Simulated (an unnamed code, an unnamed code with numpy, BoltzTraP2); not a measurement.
**What limits the mobility in LiTlCl2 (invented, CuAu-ordered zincblende type)**

Estimate the carrier mobilities of LiTlCl2 (invented, CuAu-ordered zincblende type) from masses, dielectric constants, phonons and deformation potentials. The cell was relaxed beforehand at this level; its volume lies 10.0 % under that of the starting entry.

Calculated with the unnamed code; DFT PBEsol, scalar-relativistic, plane waves, PAW.

## Step 1: The starting structure

It takes space group P-4m2 (No. 115, tetragonal). The conventional cell has a = 4.147 Å, b = 4.147 Å, c = 6.795 Å, α = 90.00°, β = 90.00°, γ = 90.00°. Nearest to Li lie 4 Cl at 2.41 Å. Tl has 4 Cl at 3.01 Å nearest. Nearest to Cl lie 2 Li at 2.41 Å and 2 Tl at 3.01 Å. Farther neighbours and most contacts between anions are not listed.

## Step 2: Tighter thresholds

The runs that follow take small differences, which need a base closer to rest than an ordinary relaxation gives.

The input, input.yaml:

```yaml
crystal:
  lattice:
    - [4.1472811224, 0.0, 0.0]
    - [0.0, 4.1472811224, 0.0]
    - [0.0, 0.0, 6.7949241266]
  atoms:
    - { symbol: Li, position: [0.0, 0.0, 0.0] }
    - { symbol: Tl, position: [0.5, 0.5, 0.5] }
    - { symbol: Cl, position: [0.0, 0.5, 0.1795371458] }
    - { symbol: Cl, position: [0.5, 0.0, 0.8204628542] }
kpoints:
  mp_grid: { grid: [6, 6, 4] }
hamiltonian:
  xc: pbesol
scf:
  occupations: { method: fixed }
output:
  forces: true
  stress: true
  eigenvalues: true
  write_density: true
  write_potential: true
  elf: true
  volumetric_format: npy
relax:
  adjacent_minimum: "off"
  f_tol: 0.001
  max_steps: 60
  cell: { stress_tol: 0.01 }
```

The run is started by

```
dft run input.yaml --threads 2 --pin off --max-ram 5120MiB --backend cpu --events-out ev --progress --plain --runs-dir out
```

Numbers of over 12 decimals in the logs are rounded to 6 here.

The log of the run:

```text
Engine: dft, x86_64-unknown-linux-gnu
Pseudopotentials: kind: paw
Pseudopotential: Li, paw, valence charge 3, recommended cutoff 420 eV (normal), Li.paw
Pseudopotential: Tl, paw, valence charge 13, recommended cutoff 420 eV (normal), Tl.paw
Pseudopotential: Cl, paw, valence charge 7, recommended cutoff 420 eV (normal), Cl.paw
Functional definition: PBEsol
  exchange = pbesol_x
[...]
F+E_penalty+E_count = -13625.40014275 eV   max|allowed force component| = 3.629e-4 eV/Å   (the final SCF, on the basis selected at the relaxed cell)
  cell:  # Å, volume = 116.9528 Å³
    - [4.147496, 0.0, 0]
    - [0.0, 4.147496, 0.0]
    - [0, 0.0, 6.798903]
  atoms:
    - { symbol: Li, position: [0, 0.0, 0] }
    - { symbol: Tl, position: [0.5, 0.5, 0.500000] }
    - { symbol: Cl, position: [0, 0.5, 0.179764] }
    - { symbol: Cl, position: [0.5, 0.0, 0.820236] }
[key lines of the parts left out:]
SCF converged after 4 iterations
Free energy (F): -13625.400143 eV
Fermi energy:    1.872180 eV
P = ⅓ Tr σ = 0.0007 GPa (0.007 kbar)
```

The job ended after 6.8 s (2 threads of Intel Xeon 6975P-C (Granite Rapids), shared host; peak memory 0.43 GiB; 13 s of CPU time).

Little changed from the start: no atom moved by 0.005 Å and no cell edge by 0.1 %.

Numbers from this step:

- free energy: -13625.4001 eV
- pressure: 7.10e-4 GPa
- energy per atom: -3406.3500 eV
- volume per atom: 29.24 Å³
- VBM k: -0.5, -0.5, -0.5
- CBM k: 0, -0.5, -0.5
- gap on the ground-state mesh: 2.878 eV
- direct gap on the ground-state mesh: 3.051 eV

## Step 3: Effective masses

The curvature is taken from levels at small steps around each extremum, in 13 directions and at two step lengths.

The input, input.yaml:

```yaml
crystal:
  lattice:
    - [4.1474957729, 0.0, 0.0]
    - [0.0, 4.1474957729, 0.0]
    - [0.0, 0.0, 6.798903344]
  atoms:
    - { symbol: Li, position: [0.0, 0.0, 0.0] }
    - { symbol: Tl, position: [0.5, 0.5, 0.5] }
    - { symbol: Cl, position: [0.0, 0.5, 0.1797636241] }
    - { symbol: Cl, position: [0.5, 0.0, 0.8202363759] }
kpoints:
  mp_grid: { grid: [6, 6, 4] }
hamiltonian:
  xc: pbesol
scf:
  occupations: { method: gaussian, width: 0.01 }
  n_extra_bands: 10
output:
  eigenvalues: true
  eigenstates:
    kpoints:
      - [0.0, -0.5, -0.5]
      - [0.005280756, -0.5, -0.5]
      - [0.0, -0.494719244, -0.5]
      - [0.0, -0.5, -0.491343367]
      - [0.003734058, -0.496265942, -0.5]
      - [0.003734058, -0.503734058, -0.5]
      - [0.003734058, -0.5, -0.493878836]
      - [0.003734058, -0.5, -0.506121164]
      [... 204 more points cut here ...]
checkpoint:
  read: start.run
  write: ck
  compress: false
  write_wavefunctions: false
  write_every: 100000
```

The log of the run:

```text
Warning: checkpoint.read: basis.xc_grid differs: saved 2, current 1 (points along each axis for each point of the dense box; where the key is left out runs that use forces, runs that use the stress, dielectric runs by a finite field, finite-displacement phonons, runs of phonons.displacement_patterns under a GGA or a meta-GGA, phonons by method: dfpt, dielectric runs by the response, runs on support functions, runs on [...]
[...]
--- Band table (eV; the first three rows and the last of 30) ---
  k-point 0: bands = [... 11 lower, 0.0918, 0.6910, 0.6910, 0.8198, 6.2272, 7.8092, 7.8092, 7.9896, ... 6 higher]
  k-point 1: bands = [... 11 lower, -0.0863, 0.6279, 0.6279, 1.3124, 5.8894, 7.7529, 7.8889, 7.8889, ... 6 higher]
  k-point 2: bands = [... 11 lower, -0.0276, 0.5550, 0.5550, 1.6967, 5.5024, 7.6873, 7.9733, 7.9733, ... 6 higher]
  k-point 29: bands = [... 11 lower, -0.2975, -0.2975, -0.2474, 1.8722, 5.5361, 5.5361, 8.1669, 8.6882, ... 6 higher]
[key lines of the parts left out:]
SCF converged after 3 iterations
Free energy (F): -13625.400168 eV
Fermi energy:    3.310982 eV
```

It took 10 s on 2 threads; peak memory 0.57 GiB; 20 s of CPU time.

This step gave:

```
free energy                     : -13625.4002 eV
gap                             : 2.878 eV
least direct gap at the extrema : 3.051 eV
```

Principal masses from central differences at 0.008 and 0.03 1/Å; none where several bands meet, where no mass tensor could be fitted or where the gap at the point is too small for a parabola. Band extrema:

| band | point | k1 | k2 | k3 | valleys in the zone | degeneracy | E - E_VBM (eV) | direct gap there (eV) | m1 (m_e) | m2 (m_e) | m3 (m_e) | DOS mass of one valley (m_e) | conductivity mass (m_e) | non-parabolicity (1/eV) |
| --- | --- | --- | --- | --- | --- | --- | --- | --- | --- | --- | --- | --- | --- | --- |
| conduction | R | 0 | -0.5 | -0.5 | 2 | 1 | 2.878 | 3.836 | 0.486 | 1.33 | 3.25 | 1.28 | 0.962 | - |
| conduction | Z | 0 | 0 | -0.5 | 1 | 1 | 3.63 | 3.806 | 0.405 | 0.458 | 0.458 | 0.44 | 0.439 | - |
| valence | A | -0.5 | -0.5 | -0.5 | 1 | 1 | 0 | 3.664 | 0.594 | 1.46 | 1.46 | 1.08 | 0.983 | - |
| valence | X | 0 | -0.5 | 0 | 2 | 1 | -0.0758 | 3.051 | 0.518 | 1.98 | 2.91 | 1.44 | 1.08 | - |

The refined gap is 2.878 eV, within a few meV of the value on the ground-state mesh. Spin–orbit coupling is left out, and with these heavy atoms it can move the edges and change the masses.

## Step 4: Deformation potentials

Levels of different cells share no zero. Differences between bands need none; single edges are taken against the potential at the nuclei and a deep semicore band.

This step: DFT PBEsol, scalar-relativistic, plane waves, PAW (unnamed code with numpy post-processing).

This step gave:

| Quantity | Value |
| --- | --- |
| modulus for uniform scaling (Voigt) | 19.1 GPa |
| conduction volume potential | 3.051 eV, from the deepest semicore band |
| valence volume potential | 0.614 eV, from the deepest semicore band |
| longitudinal constants | 21.5, 21.5, 32.1 GPa, along x, y and z of the run's Cartesian frame, ions relaxed |
| effective acoustic potentials | 4.12, 2.12 eV, electrons and holes, as the scattering model takes them: the volume part, with a shear part where a uniaxial potential or b and d were obtained; below cubic symmetry the r.m.s. over the strain directions that were run, each counted once |
| bulk modulus | 15.3 GPa |
| volume deformation potential of the gap | 2.438 eV, dE_gap/dlnV |
| pressure coefficient of the gap | -276.7 meV/GPa |

Central differences at +-0.005; hydro per unit volume strain; mean over a degenerate set; potential at the nuclei: smooth potential under a Gaussian of 0.2 Å, mean over atoms; neither reference gives absolute potentials. Deformation, by row:

| strain | band | point | kx (Å⁻¹) | ky (Å⁻¹) | kz (Å⁻¹) | dE/d(strain), from the electrostatic potential at the nuclei (eV) | the same from the deepest semicore band (eV) | lowest branch less the mean (eV) | highest branch less the mean (eV) |
| --- | --- | --- | --- | --- | --- | --- | --- | --- | --- |
| hydro | conduction | R | 0 | -0.757 | -0.462 | 0.782 | 3.051 | - | - |
| hydro | valence | A | -0.757 | -0.757 | -0.462 | -1.656 | 0.614 | - | - |
| xx | conduction | R | 0 | -0.757 | -0.462 | 1.72 | 4.307 | - | - |
| xx | conduction | R | -0.757 | 0 | -0.462 | 4.011 | 6.598 | - | - |
| xx | valence | A | -0.757 | -0.757 | -0.462 | -0.554 | 2.033 | - | - |
| zz | conduction | R | 0 | -0.757 | -0.462 | -3.365 | -1.729 | - | - |
| zz | valence | A | -0.757 | -0.757 | -0.462 | -3.845 | -2.209 | - | - |

One per cent more volume, by uniform scaling, moves the gap of 2.88 eV by +24 meV.

## Step 5: Linear response at Γ

Polar scattering is set by the two dielectric constants and the longitudinal optical modes, which linear response at the zone centre gives.

This step: DFT PBEsol, scalar-relativistic, plane waves, PAW (unnamed code).

input.yaml, the sections that differ from step 3:

```yaml
scf:
  occupations: { method: fixed }
output:
  eigenvalues: true
phonons:
  method: dfpt
  dielectric: true
  rigid_motions: translations
# crystal, kpoints, hamiltonian: as in step 3
# checkpoint: removed
```

The log of the run:

```text
[...]
Crystal: 4 atoms, lattice volume = 116.953 Å³
Basis set: ecut = 420 eV, 2271 PW (Γ), exchange–correlation on 60×60×96 points (8 copies of the dense FFT grid, shifted against one another)
Bands: 19, of which v1, the nominal top of the filled ones, is band 15 counted from 1 (14 counted from 0)
Symmetry: 8 space group operations
k-points: 76 of 144 (irreducible under 1 space group operation, time reversal used)
[...]
optical modes at Γ + LO–TO along q̂ = [1.0000, 0.0000, 0.0000]:
      ω (cm⁻¹)  modes    IR ((D/Å)²/amu)
[...]
optical modes at Γ + LO–TO along q̂ = [0.0000, 1.0000, 0.0000]:
      ω (cm⁻¹)  modes    IR ((D/Å)²/amu)
[...]
optical modes at Γ + LO–TO along q̂ = [0.0000, 0.0000, 1.0000]:
      ω (cm⁻¹)  modes    IR ((D/Å)²/amu)
[...]
154.38      1             1.4593
        177.35      1             0.0000
        283.99      2             8.5727
        363.07      1             6.8714
[key lines of the parts left out:]
SCF converged after 8 iterations
Free energy (F): -13625.400143 eV
Fermi energy:    1.872183 eV
```

It took 52 s on 2 threads; peak memory 1.1 GiB.

This step gave:

```
free energy : -13625.4001 eV
CBM k       : -0.5, 0, -0.5
point group : -42m
```

ε∞:

```
3.07 0.00 0.00
0.00 3.07 0.00
0.00 0.00 3.40
```

ε₀ (ions relaxed, fixed cell):

```
5.69 0.00 0.00
0.00 5.69 0.00
0.00 0.00 8.68
```

Born charge (rows field, columns displacement) (e), principal values of the symmetric part by kind of site:

| atom | atoms with these values | low | middle | high | mean |
| --- | --- | --- | --- | --- | --- |
| Li1 | 1 | 1.04 | 1.04 | 1.16 | 1.08 |
| Tl2 | 1 | 1.20 | 1.20 | 2.06 | 1.48 |
| Cl3 | 2 | -1.61 | -1.33 | -0.91 | -1.28 |

In full for Li1:

```
1.04 0.00 0.00
0.00 1.04 0.00
0.00 0.00 1.16
```

Transverse modes. Infrared lines, with heights relative to the strongest:

| position (cm⁻¹) | label | IR intensity ((D/A)^2/amu), degenerate modes summed, relative |
| --- | --- | --- |
| 50 | E | 0.3 |
| 112 | B2 | 34 |
| 115 | E | 26 |
| 177 | A1 | 0.0 |
| 284 | E | 100 |
| 314 | B2 | 63 |

No LO-TO term; unit eigenvectors of the mass-weighted matrix. The modes at Γ (shares of kinetic energy by element, %):

| mode | frequency (cm⁻¹) | symmetry | Li % | Tl % | Cl % |
| --- | --- | --- | --- | --- | --- |
| 1 | 0.0 | - | 2 | 72 | 25 |
| 2 | 0.0 | - | 2 | 72 | 25 |
| 3 | 0.0 | - | 2 | 72 | 25 |
| 4 | 50.0 | E | 12 | 17 | 71 |
| 5 | 50.0 | E | 12 | 17 | 71 |
| 6 | 111.8 | B2 | 1 | 27 | 72 |
| 7 | 115.3 | E | 0 | 11 | 89 |
| 8 | 115.3 | E | 0 | 11 | 89 |
| 9 | 177.3 | A1 | 0 | 0 | 100 |
| 10 | 284.0 | E | 86 | 0 | 14 |
| 11 | 284.0 | E | 86 | 0 | 14 |
| 12 | 313.7 | B2 | 97 | 1 | 3 |

Displacements in mode 4 (50.0 cm⁻¹), the largest set to 1:
```
Li1 -0.03  0.92  0.00
Tl2  0.01 -0.20  0.00
Cl3  0.00  1.00  0.00
Cl4 -0.03 -0.01  0.00
```

Displacements in mode 11 (284.0 cm⁻¹), the largest set to 1:
```
Li1  0.00  1.00  0.00
Tl2  0.00  0.00  0.00
Cl3  0.00 -0.18  0.00
Cl4  0.00 -0.02  0.00
```

The ions raise the dielectric constant from 3.18 to 6.68, as means over the axes. At Γ itself the modes leave out the LO-TO term; with it the longitudinal polar modes lie above their transverse partners.

## Step 6: Models fed with these numbers

The masses and dielectric data now enter closed formulas: Feynman's polaron for polar coupling.

This step: DFT PBEsol, scalar-relativistic, plane waves, PAW (unnamed code with numpy post-processing).

Isotropic Froehlich model, one effective LO mode; binding, v, w, mass and radius near 0 K, while the mobility takes v and w at 300 K. Polarons, by row:

| carrier | Froehlich alpha | alpha hw (meV) | Feynman binding energy (meV) | v | w | model mass v²/w² (band masses) | radius (Å) | Hellwarth mobility at 300 K (cm²/Vs) |
| --- | --- | --- | --- | --- | --- | --- | --- | --- |
| electron | 3.79 | 125 | 133 | 3.57 | 2.35 | 2.31 | 11.5 | 4.41 |
| hole | 3.48 | 115 | 122 | 3.49 | 2.41 | 2.09 | 13.2 | 5.1 |

Polar modes alone. The electron mobility, Hellwarth polaron by temperature:

| temperature (K) | electron mobility, Hellwarth polaron (cm²/Vs) |
| --- | --- |
| 100 | 28.6 |
| 150 | 10.5 |
| 200 | 6.64 |
| 300 | 4.41 |
| 400 | 3.67 |
| 500 | 3.3 |
| 700 | 2.9 |

Polar modes alone. The hole mobility, Hellwarth polaron by temperature:

| temperature (K) | hole mobility, Hellwarth polaron (cm²/Vs) |
| --- | --- |
| 100 | 33.3 |
| 150 | 12.3 |
| 200 | 7.73 |
| 300 | 5.1 |
| 400 | 4.21 |
| 500 | 3.75 |
| 700 | 3.26 |

Formulas: α = (e²/4πε₀ħ)(1/ε∞ − 1/ε₀)√(m/2ħω) with the density-of-states mass of one valley; Feynman's variational v and w at temperature (Ōsaka), with Hellwarth's mobility on the conductivity mass; acoustic rate ∝ D² kT g(E)/C; Brooks–Herring impurities; elastic rates added at each energy, and the polar term solved with its in-scattering on Rode's ladder of energies E ± ħω; hydrogenic level 13.6 eV · m/ε₀² on the conductivity mass.

The models took:

| Property | Result |
| --- | --- |
| masses from | DFT PBEsol, scalar-relativistic, plane waves, PAW  |
| coupling from | DFT PBEsol, scalar-relativistic, plane waves, PAW  |
| ε∞ | 3.179  |
| ε static | 6.685  |
| LO energy | 33.08 meV, effective (Hellwarth-Biaggio B) |
| longitudinal modulus | 25 GPa |
| potential reference | deepest semicore band  |
| electron DOS mass | 1.28 m_e, one valley and band |
| electron conductivity mass | 0.962 m_e |
| electron valleys or bands | 2  |
| hole DOS mass | 1.08 m_e, one valley and band |
| hole conductivity mass | 0.983 m_e |
| hole valleys or bands | 1  |

## Step 7: Results

| Item | Value |
| --- | --- |
| electron polaron | α = 3.79, binding 133 meV, Hellwarth mobility (polar modes) 4.41 cm²/Vs at 300 K |
| hole polaron | α = 3.48, binding 122 meV, Hellwarth mobility (polar modes) 5.1 cm²/Vs at 300 K |

Both carriers couple with intermediate strength, and form large polarons of raised mass. No relaxation-time mobility is given for the electron: its polar coupling is too strong for a scattering picture. No relaxation-time mobility is given for the hole: its polar coupling is too strong for a scattering picture. The continuum model cannot tell whether a carrier traps itself on a few atoms, as holes do in many halides and oxides. The pressure coefficient in the table follows from the strain along each axis, since pressure strains this cell unevenly. The masses differ strongly by direction, which one averaged mobility hides. These are closed-form models on parabolic, isotropic bands, good for trends. They leave out intervalley, optical deformation and piezoelectric scattering, so where polar coupling is weak the mobilities can be several times too high, for holes up to ten times. Semilocal functionals usually give gaps that are too small, and light masses that are too light along with them. Spin–orbit coupling is left out, which can shift and split bands of the heavier elements. The structure was built on a prototype and is not known to exist; its stability against other structures was not tested. Below cubic symmetry pressure strains the axes unequally, so the pressure coefficient is built from the potentials along the axes and differs from −a/B.

[Launcher and loader lines and one remark on files are left out of these logs.]

[Logs are printed without paths, hosts, clocks, repeated set-up lines and the standing remarks that a program may print on its own settings, such as how far it seeks lower states.]

[Hosts, paths, dates, database ids (printed as entryN), source tags and the programs' standing remarks are cut or masked in the printed files.]
